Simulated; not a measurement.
# 1T-SnSe2 bilayer, AA: dipole of the cell against applied field, fitted and tested on a withheld row

System: 1T-SnSe2 bilayer, AA, 4 Se and 2 Sn in the cell. Cell as run: a = 3.835, b = 3.835, c = 27.184 Å, angles 90.0, 90.0, 120.0°, 6 atoms. From the study “1T-SnSe2 bilayer (AA) in a perpendicular field”.

Method: plane-wave DFT, PBE-D3(BJ), built-in PAW; response to a field along the normal, atoms held. The program's warnings: xc potential rough in thin density. Semilocal functionals give gaps that are too small, and excitons are not included. Spin-orbit coupling is left out, which matters for the bands of elements this heavy.

Results; the value marked ? is withheld:

```
applied field (V/Å)  dipole of the cell (e·Å)
               -0.4                   -0.3051
               -0.3                   -0.2288
               -0.2                   -0.1525
               -0.1                   -0.0762
              -0.05                   -0.0381
                  0                    0.0000
               0.05                    0.0381
                0.1                    0.0762
                0.2                         ?
                0.3                    0.2288
                0.4                    0.3051
```

Q: What dipole of the cell should the row at applied field = 0.2 V/Å hold? Fit a suitable law to the other rows.

**Law.** In a weak field the induced dipole is proportional to the field, so the points should lie on a straight line whose intercept is the permanent dipole. In symbols, p = c0 + c1 F, with dipole of the cell in e·Å.

**Fit.** Least squares on 10 rows: the means are -0.02 for F and -0.01525 for the value; the sums about the means are Sxx = 0.561 and Sxy = 0.42786. So c1 = Sxy/Sxx = 0.762674 and c0 = -0.01525 − c1 × (-0.02) = 3.4759e-6.

```
applied field (V/Å)  computed       fit  computed − fit
               -0.4   -0.3051  -0.30507        -0.00003
               -0.3   -0.2288  -0.22880         0.00000
               -0.2   -0.1525  -0.15253         0.00003
               -0.1   -0.0762  -0.07626         0.00006
              -0.05   -0.0381  -0.03813         0.00003
                  0    0.0000   0.00000         0.00000
               0.05    0.0381   0.03814        -0.00004
                0.1    0.0762   0.07627        -0.00007
                0.3    0.2288   0.22881        -0.00001
                0.4    0.3051   0.30507         0.00003
```

The slope, 0.763 e Å²/V, is the response of the cell; times 14.40 eV Å it is a polarisability volume α of 11 Å³. Over the cell's area of 12.74 Å², 4πα/A = 10.8 Å, which in a slab model is d (1 − 1/ε).

**Prediction.** At applied field = 0.2 V/Å the law predicts 0.15254 e·Å. The computed value is 0.1525 e·Å, within one unit of its last digit of the prediction. The row lies between fitted rows, so this is an interpolation. The miss is of the size of the rounding of the printed values.

Measured cost of this study's runs, whether or not they are used above (PBE-D3(BJ), SnSe2, 6 atoms, k-mesh 12×12×1, cutoff 420 eV), all on 4 threads of Arm Neoverse V2, shared host:

| run | runs | wall time |
| --- | --- | --- |
| SCF, bands and DOS | 1 | 22 s |
| SCF and bands | 10 | 23 s each |

[Logs are printed without paths, hosts, clocks, repeated set-up lines and the standing remarks that a program may print on its own settings, such as how far it seeks lower states.]

[Hosts, paths, dates, database ids (printed as entryN), source tags and the programs' standing remarks are cut or masked in the printed files.]

[Maps of the electrostatic potential energy from the program leave out the sawtooth potential of an applied field or a dipole correction, so their vacuum need not be flat; planar profiles and work functions include it.]
